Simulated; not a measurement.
**Band gap of BiB2Sb (ordered alloy, started on the zincblende lattice) (R3m) from density functionals to GW**

Wanted: a ladder of band gaps for BiB2Sb (ordered alloy, started on the zincblende lattice) (R3m), cheapest first.

Calculated with an electronic-structure code; density functionals, hybrids and G0W0, plane waves, PAW.

### 1. The structure

It takes space group R3m (No. 160, trigonal). The conventional cell has a = 3.814 Å, b = 3.814 Å, c = 37.370 Å, α = 90.00°, β = 90.00°, γ = 120.00°. Sb has 4 B at 2.27 to 2.32 Å nearest. Nearest to B lie 4 Sb at 2.29 to 2.32 Å. Nearest to Sb lie 4 B at 2.29 to 2.32 Å. Nearest to B lie 3 Sb at 2.32 Å and 1 Bi at 2.41 Å. Nearest to Bi lie 4 B at 2.35 to 2.41 Å. Nearest to B lie 4 Bi at 2.35 to 2.38 Å. Farther neighbours are not listed.

Coordinates:

```cif
data_structure
_symmetry_space_group_name_H-M 'P 1'
_symmetry_Int_Tables_number 1
_cell_length_a 12.6498
_cell_length_b 12.6498
_cell_length_c 12.6498
_cell_angle_alpha 17.340
_cell_angle_beta 17.340
_cell_angle_gamma 17.340
_cell_volume 156.90
loop_
_atom_site_label
_atom_site_type_symbol
_atom_site_fract_x
_atom_site_fract_y
_atom_site_fract_z
_atom_site_occupancy
Sb1 Sb 0.00096 0.00096 0.00096 1
B2 B 0.68738 0.68738 0.68738 1
Sb3 Sb 0.74866 0.74866 0.74866 1
B4 B 0.43466 0.43466 0.43466 1
Bi5 Bi 0.49904 0.49904 0.49904 1
B6 B 0.18767 0.18767 0.18767 1
Bi7 Bi 0.25134 0.25134 0.25134 1
B8 B 0.94028 0.94028 0.94028 1
```

The structure was relaxed with PBE. The runs that relaxed it are not among those shown. Spin-orbit coupling is left out unless a step names it. The default PAW set here is soft_2. Its files were made with PBE.

### 2. PBE on the 8×8×8 mesh

Levels along a band path, at the cheap level, show where the edges lie and whether the meshes to come will hold them.

This step: DFT, PBE, plane waves, PAW.

The input, input.yaml:

```yaml
crystal:
  lattice:
    - [1.9068381907, 1.1009135427, 12.4566831997]
    - [-1.9068381907, 1.1009135427, 12.4566831997]
    - [0.0, -2.2018270854, 12.4566831997]
  atoms:
    - { symbol: Sb, position: [0.0009617866, 0.0009617866, 0.0009617866] }
    - { symbol: B, position: [0.6873834205, 0.6873834205, 0.6873834205] }
    - { symbol: Sb, position: [0.7486639164, 0.7486639164, 0.7486639164] }
    - { symbol: B, position: [0.4346637617, 0.4346637617, 0.4346637617] }
    - { symbol: Bi, position: [0.4990368509, 0.4990368509, 0.4990368509] }
    - { symbol: B, position: [0.1876698602, 0.1876698602, 0.1876698602] }
    - { symbol: Bi, position: [0.251344841, 0.251344841, 0.251344841] }
    - { symbol: B, position: [0.9402755627, 0.9402755627, 0.9402755627] }
kpoints:
  mp_grid: { grid: [8, 8, 8] }
  band_path:
    path:
      - [[0.0, 0.0, 0.0], [-0.5, -0.5, -0.5], [-0.5, -0.171875, -0.828125]]
      - [[-0.171875, 0.171875, -0.5], [0.0, 0.0, -0.5], [0.0, 0.0, 0.0], [0.0, 0.3359375, -0.3359375]]
      - [[-0.3359375, 0.0, -0.6640625], [-0.5, 0.0, -0.5], [0.0, 0.0, 0.0]]
    npoints: 10
hamiltonian:
  xc: pbe
scf:
  occupations: { method: fermi_dirac, width: 0.02 }
  n_extra_bands: 6
output:
  eigenvalues: true
  write_density: true
  write_potential: true
  elf: true
  volumetric_format: npy
```

On the command line:

```bash
$ dft run input.yaml --threads 8 --pin off --max-ram 13824MiB --backend cpu --events-out ev --progress --plain --runs-dir out
```

Numbers of over 12 decimals in the logs are rounded to 6 here.

The log of the run:

```text
basis.fft_grid_basis auto: the FFT boxes are laid along the combinations [[1, -1, 0], [0, 1, 0], [0, -1, 1]] of the cell's own vectors, 3.814, 12.650 and 3.814 Å long. The dense box has 27×90×27 points. Along the cell's own vectors, as sized, it would have 90×90×90, 11.11 times as many. Of the 6 symmetry operations that the crystal satisfies within crystal.symmetry.tolerance (time reversal apart; of a slab, those tha [...]
scf.n_extra_bands = 6 over 36 filled bands (N_el = 72.0): the run solves 42 bands
Engine: dft, aarch64-unknown-linux-gnu
Pseudopotentials: kind: paw
Pseudopotential: Sb, paw, valence charge 15, recommended cutoff 420 eV (normal), Sb.paw
Pseudopotential: B, paw, valence charge 3, recommended cutoff 420 eV (normal), B.paw
Pseudopotential: Bi, paw, valence charge 15, recommended cutoff 420 eV (normal), Bi.paw
Functional definition: PBE
  parameter kappa = 0.804
  parameter beta = 0.066725
  exchange = pbe_x(kappa = kappa, mu = beta*pi^2/3)
  correlation = pbe_c(beta = beta)
Crystal: 8 atoms, lattice volume = 156.899 Å³
Basis set: ecut = 420 eV, 3083 PW (Γ), FFT grids on a1−a2, a2, −a2+a3
Bands: 42, of which v1, the nominal top of the filled ones, is band 36 counted from 1 (35 counted from 0)
Symmetry: 6 space group operations
Space group: R3m (ITA 160), of the structure as read, at distance tolerance 5.4e-5 Å
k-points: 65 of 512 (time reversal used)
Non-local potential: Sb, projectors of the file, l = 0: 2, l = 1: 2, l = 2: 2, l = 3: 2
Non-local potential: B, projectors of the file, l = 0: 2, l = 1: 2, l = 2: 1
Non-local potential: Bi, projectors of the file, l = 0: 2, l = 1: 2, l = 2: 2, l = 3: 2
PAW form: soft (Blöchl's): semilocal exchange-correlation on the pseudo side does not see the compensation charge
PAW one-centre angular grid: Sb, 590 points (default); XC on 64 Gauss nodes
PAW one-centre angular grid: B, 110 points (default); XC on 64 Gauss nodes
PAW one-centre angular grid: Bi, 590 points (default); XC on 64 Gauss nodes
Initial density: superposition of atomic densities (neutral atoms: chi_scale 0, normalization atom), corrected by the library's trained network
Initial wavefunctions: pseudopotential atomic-orbital guess
Functional: x = pbe(κ = 0.804, μ = 0.219515), c = pbe(β = 0.066725)
SCF iter   1: F=—  HF=-38380.998942 eV  |F-HF|=—  |Δ(HF+E_count)|=         —  Δρ=2.23e-3  dr2=1.26e-2  ethr=1.77e-3  ⟨swp⟩=7.5  Hψ=11638  notcnv=0
preconditioner: auto → Resta (q_TF=auto, 2.396 Å⁻¹)  ε∞=5.1  [insulator: Δε(μ)=0.649 eV  Ē_g=8.323 eV  σ=0.020 eV  W_gap=1.00  n_scr=44 (ndim 8)  ℏωp=16.8 eV  f_vac=0.008  D(μ)=0.00/eV (n_scr^D=0)  ε∞_Penn≈5.1]
SCF iter   2: F=—  HF=-38380.995643 eV  |F-HF|=—  |Δ(HF+E_count)|=   3.30e-3  Δρ=9.89e-4  dr2=2.02e-3  ethr=1.75e-5  ⟨swp⟩=2.4  Hψ=5934  notcnv=0  defer=93
SCF iter   3: F=—  HF=-38380.996185 eV  |F-HF|=—  |Δ(HF+E_count)|=   5.42e-4  Δρ=5.00e-4  dr2=6.00e-4  ethr=2.81e-6  ⟨swp⟩=2.7  Hψ=4385  notcnv=0  defer=93
SCF iter   4: F=—  HF=-38380.996583 eV  |F-HF|=—  |Δ(HF+E_count)|=   3.98e-4  Δρ=1.46e-4  dr2=6.15e-5  ethr=8.34e-7  ⟨swp⟩=2.0  Hψ=3548  notcnv=0  defer=93
SCF iter   5: F=—  HF=-38380.996657 eV  |F-HF|=—  |Δ(HF+E_count)|=   7.40e-5  Δρ=4.85e-5  dr2=9.22e-6  ethr=8.54e-8  ⟨swp⟩=2.0  Hψ=3669  notcnv=0  defer=93
SCF iter   6: F=—  HF=-38380.996660 eV  |F-HF|=—  |Δ(HF+E_count)|=   3.06e-6  Δρ=1.76e-5  dr2=6.89e-7  ethr=1.28e-8  ⟨swp⟩=2.0  Hψ=3484  notcnv=0  defer=93
SCF iter   7: F=-38380.996661 eV  HF=-38380.996661 eV  |F-HF|=3.16e-8  |Δ(HF+E_count)|=   1.02e-6  Δρ=4.13e-6  dr2=3.43e-8  ethr=1.39e-10  ⟨swp⟩=8.4  Hψ=8512  notcnv=0
SCF 1 converged in 7 iterations: F = -38380.996661 eV  dr2 = 3.43e-8
[...]
NSCF: frozen V_eff on 73 k-points
SCF converged after 7 iterations
Free energy (F): -38380.996661 eV
Harris-Foulkes:  -38380.996661 eV  (|F-HF|=3.16e-8)
Internal energy: -38380.996661 eV  (E = F + TS)
E sigma→0 (E₀):  -38380.996661 eV
Fermi energy:    10.741474 eV
--- Per-component energies (eV) ---
  E_band       = -489.326204
  E_kinetic    = 1203.045043
  E_local      = -6366.125362  (includes V_loc(G=0)·N_el)
  E_nonlocal   = 1897.164530
  E_hartree    = 2494.069306
  E_xc         = -700.508230
  E_vxc        = -624.884320  (∫ρ·V_xc dr)
  E_paw        = -30801.340049  (= ΣΔE_a)
  E_vpaw       = -1586.660131  (= ΣTr[D̂ρ^β])
  E_aug_tail   = -0.000876  (compensation charges beyond the density's cutoff)
  E_ewald      = -6107.301022
  E_smearing   = -0.000000  (= −TS)
  E_closure    = 0.000000  (closes the sum)
  Σ components = -38380.996661   (vs F -38380.996661, Δ=0.00e0)
--- Band table (eV; the first three rows and the last of 65) ---
  k-point 0: bands = [... 32 lower, 9.4945, 10.3233, 10.4259, 10.4259, 11.3012, 11.4327, 11.7107, 11.8952, ... 2 higher]
  k-point 1: bands = [... 32 lower, 8.7531, 9.4554, 9.9756, 10.0330, 12.0056, 12.1801, 12.4892, 12.5523, ... 2 higher]
  k-point 2: bands = [... 32 lower, 7.9677, 8.9327, 9.2565, 9.2986, 11.5241, 12.0543, 12.1787, 12.7410, ... 2 higher]
  k-point 64: bands = [... 32 lower, 9.8543, 9.8543, 10.1992, 10.1992, 11.3600, 11.4595, 11.9838, 12.0759, ... 2 higher]
```

It took 11 s on 8 threads of Arm Neoverse V1, shared host; peak memory 0.89 GiB.

Reading the cycles: dr2 is the Hartree energy of the density residual (eV), the measure of convergence; HF is the Harris–Foulkes estimate of the energy, which meets the free energy F at convergence.

This step gave:

| Quantity | Value |
| --- | --- |
| filled bands | 36 |
| gap | 0.6522 eV |
| valence top at | Γ |
| conduction bottom at | k = (0.125, 0.125, -0.250) |
| least direct gap | 0.8753 eV |

The gap is indirect, with the least direct gap 0.22 eV higher.

### 3. PBE+SOC on the 8×8×8 mesh

Spin-orbit coupling can split or shift the edges; a non-collinear run measures by how much.

This step: DFT, PBE with spin-orbit coupling, plane waves, PAW.

input.yaml, the sections that differ from step 2:

```yaml
kpoints:
  mp_grid: { grid: [8, 8, 8] }
  band_path:
    path:
      - [0.0, 0.0, 0.0]
      - [-0.5, -0.5, -0.5]
      - [-0.5, -0.171875, -0.828125]
      - [-0.171875, 0.171875, -0.5]
      - [0.0, 0.0, -0.5]
      - [0.0, 0.3359375, -0.3359375]
      - [-0.3359375, 0.0, -0.6640625]
      - [-0.5, 0.0, -0.5]
      - [0.125, 0.125, -0.25]
    npoints: 1
scf:
  occupations: { method: fermi_dirac, width: 0.02 }
  n_extra_bands: 12
magnetization:
  noncollinear: true
  spin_orbit: true
output:
  eigenvalues: true
# crystal, hamiltonian: as in step 2
```

The log of the run:

```text
[...]
non-collinear run that drives no moment, with spin-orbit: no starting moment large enough to seed its density (crystal.atoms[].spin), no starting occupations that ask for one, no magnetisation constraint and no magnetic field, so the semilocal B_xc is pinned to zero
Crystal: 8 atoms, lattice volume = 156.899 Å³
Basis set: ecut = 420 eV, 3083 PW (Γ), FFT grids on a1−a3, a2−a3, a3
Bands: 84, of which v1, the nominal top of the filled ones, is band 72 counted from 1 (71 counted from 0)
Symmetry: 6 space group operations + 6 with time reversal
[...]
k-points: 65 of 512 (time reversal used)
Projection manifold: j_resolved (fully-relativistic pseudo-atomic orbitals)
[...]
site 3: m = (+0.0000, +0.0000, +0.0000) μB, |m| = 0.0000 μB  (R = 0.96 Å)
  site 4: m = (+0.0000, +0.0000, +0.0000) μB, |m| = 0.0000 μB  (R = 0.97 Å)
  site 5: m = (+0.0000, +0.0000, +0.0000) μB, |m| = 0.0000 μB  (R = 0.97 Å)
  site 6: m = (+0.0000, +0.0000, +0.0000) μB, |m| = 0.0000 μB  (R = 0.97 Å)
  site 7: m = (+0.0000, +0.0000, +0.0000) μB, |m| = 0.0000 μB  (R = 0.94 Å)
Free energy (F): -38469.247104 eV
[...]
Internal energy: -38469.247104 eV  (E = F + TS)
E sigma→0 (E₀):  -38469.247104 eV
Entropy (-TS):   -0.000000 eV (-0.000 meV/atom)
Fermi energy:    10.821946 eV
[...]
--- Band table (eV; the first three rows and the last of 65) ---
  k-point 0: bands = [... 68 lower, 10.5077, 10.5077, 10.6115, 10.6115, 11.3012, 11.3012, 11.4427, 11.4427, ... 8 higher]
  k-point 1: bands = [... 68 lower, 9.6179, 9.8366, 10.1847, 10.2090, 11.9433, 12.0175, 12.1219, 12.1937, ... 8 higher]
  k-point 2: bands = [... 68 lower, 8.9045, 9.1023, 9.4782, 9.5055, 11.4587, 11.5544, 11.9720, 12.0907, ... 8 higher]
  k-point 64: bands = [... 68 lower, 10.0344, 10.0344, 10.4314, 10.4314, 11.3488, 11.3488, 11.4722, 11.4722, ... 8 higher]
[key lines of the parts left out:]
SCF converged after 9 iterations
Magnetization: |M| = 0.0000 μB,  M = (+0.0000, +0.0000, +0.0000) μB
```

Wall time 54 s (8 threads); peak memory 3 GiB; 6.9 min of CPU time.

Numbers from this step:

| Quantity | Value |
| --- | --- |
| gap | 0.4530 eV |
| valence top at | Γ |
| conduction bottom at | k = (0.125, 0.125, -0.250) |
| least direct gap | 0.6897 eV |

The gap stands −0.20 eV against PBE.

### 4. r2SCAN on the 8×8×8 mesh

r2SCAN sits between gradient functionals and hybrids in what it does to gaps, at little more than semilocal cost.

This step: DFT, r2SCAN, plane waves, PAW.

input.yaml: that of step 3 with these lines changed.

```diff
@@ -29,10 +29,11 @@
 hamiltonian:
-  xc: pbe
+  xc: r2scan
 scf:
-  occupations: { method: fermi_dirac, width: 0.02 }
-  n_extra_bands: 12
-magnetization:
-  noncollinear: true
-  spin_orbit: true
+  occupations: { method: fixed }
+  n_extra_bands: 6
 output:
   eigenvalues: true
+  write_density: true
+  write_potential: true
+  elf: true
+  volumetric_format: npy
```

The log of the run:

```text
[...]
Crystal: 8 atoms, lattice volume = 156.899 Å³
Basis set: ecut = 500 eV, 3921 PW (Γ), FFT grids on a1−a2, a2, −a2+a3, exchange–correlation on 120×384×120 points (64 copies of the dense FFT grid, shifted against one another)
Bands: 42, of which v1, the nominal top of the filled ones, is band 36 counted from 1 (35 counted from 0)
Symmetry: 6 space group operations
[...]
k-points: 65 of 512 (time reversal used)
[...]
--- Band table (eV; the first three rows and the last of 65) ---
  k-point 0: bands = [... 32 lower, 9.3880, 10.2824, 10.3902, 10.3902, 11.4082, 11.5409, 11.8371, 12.0463, ... 2 higher]
  k-point 1: bands = [... 32 lower, 8.6237, 9.3463, 9.9053, 9.9703, 12.1343, 12.3254, 12.6497, 12.7138, ... 2 higher]
  k-point 2: bands = [... 32 lower, 7.7695, 8.7893, 9.1372, 9.1916, 11.6152, 12.1936, 12.3237, 12.9097, ... 2 higher]
  k-point 64: bands = [... 32 lower, 9.7748, 9.7748, 10.1443, 10.1443, 11.4713, 11.5762, 12.1205, 12.2129, ... 2 higher]
[key lines of the parts left out:]
SCF converged after 7 iterations
Free energy (F): -38442.187598 eV
Fermi energy:    10.390156 eV
```

The job ended after 13 s (8 threads; peak memory 1.2 GiB).

Numbers from this step:

```
gap                  : 0.7640 eV
valence top at       : Γ
conduction bottom at : k = (0.125, 0.125, -0.250)
least direct gap     : 1.018 eV
```

The gap stands +0.11 eV against PBE.

### 5. HSE06 on the 4×4×4 mesh

HSE06 mixes in a quarter of exact exchange at short range. Exchange couples all pairs of k points, which makes a full band path dear, so levels are read on the mesh and at chosen points.

This step: DFT, HSE06, plane waves, PAW.

input.yaml: that of step 4 with these lines changed.

```diff
@@ -15,3 +15,3 @@
 kpoints:
-  mp_grid: { grid: [8, 8, 8] }
+  mp_grid: { grid: [4, 4, 4] }
   band_path:
@@ -29,3 +29,3 @@
 hamiltonian:
-  xc: r2scan
+  xc: hse06
 scf:
@@ -35,5 +35 @@
   eigenvalues: true
-  write_density: true
-  write_potential: true
-  elf: true
-  volumetric_format: npy
```

The log of the run:

```text
[...]
davidson cushion auto → on  (no smearing: the cushion is to keep the highest requested band from converging to the state above it; pin scf.eigensolver.cushion to override)
Crystal: 8 atoms, lattice volume = 156.899 Å³
Basis set: ecut = 420 eV, 3083 PW (Γ), FFT grids on a1−a3, a2−a3, a3
Bands: 42, of which v1, the nominal top of the filled ones, is band 36 counted from 1 (35 counted from 0)
Symmetry: 6 space group operations
[...]
Fermi energy:    10.131441 eV
[...]
--- Band table (eV; the first three rows and the last of 13) ---
  k-point 0: bands = [... 32 lower, 9.1069, 10.0648, 10.1314, 10.1314, 11.6483, 11.8290, 12.0966, 12.3568, ... 2 higher]
  k-point 1: bands = [... 32 lower, 7.4236, 8.4880, 8.8568, 8.9610, 11.7623, 12.4291, 12.4989, 13.1916, ... 2 higher]
  k-point 2: bands = [... 32 lower, 6.9845, 7.2197, 7.7412, 8.0453, 11.4700, 11.9359, 12.4066, 12.5619, ... 2 higher]
  k-point 12: bands = [... 32 lower, 9.4980, 9.4980, 9.8958, 9.8958, 11.7090, 11.8129, 12.4216, 12.5262, ... 2 higher]
[key lines of the parts left out:]
Free energy (F): -38397.379653 eV
```

Wall time 97 s (8 threads); peak memory 3.5 GiB.

Numbers from this step:

* gap: 1.144 eV
* valence top at: Γ
* conduction bottom at: k = (0.125, 0.125, -0.250)
* least direct gap: 1.517 eV

The gap stands +0.49 eV against PBE.

(Part 1 of 2 ends here.)

[Paths, hosts, dates, memory and timing lines, banners, echoed tables and standing remarks are left out of the program output.]

[Logs are printed without paths, hosts, clocks, repeated set-up lines and the standing remarks that a program may print on its own settings, such as how far it seeks lower states.]

[Runs of the session that timed out or met a known fault of the program may be left out.]

[Cells called generated may have been cut or substituted from an entry of the Crystallography Open Database or the Materials Project.]

[Hosts, paths, dates, database ids (printed as entryN), source tags and the programs' standing remarks are cut or masked in the printed files.]
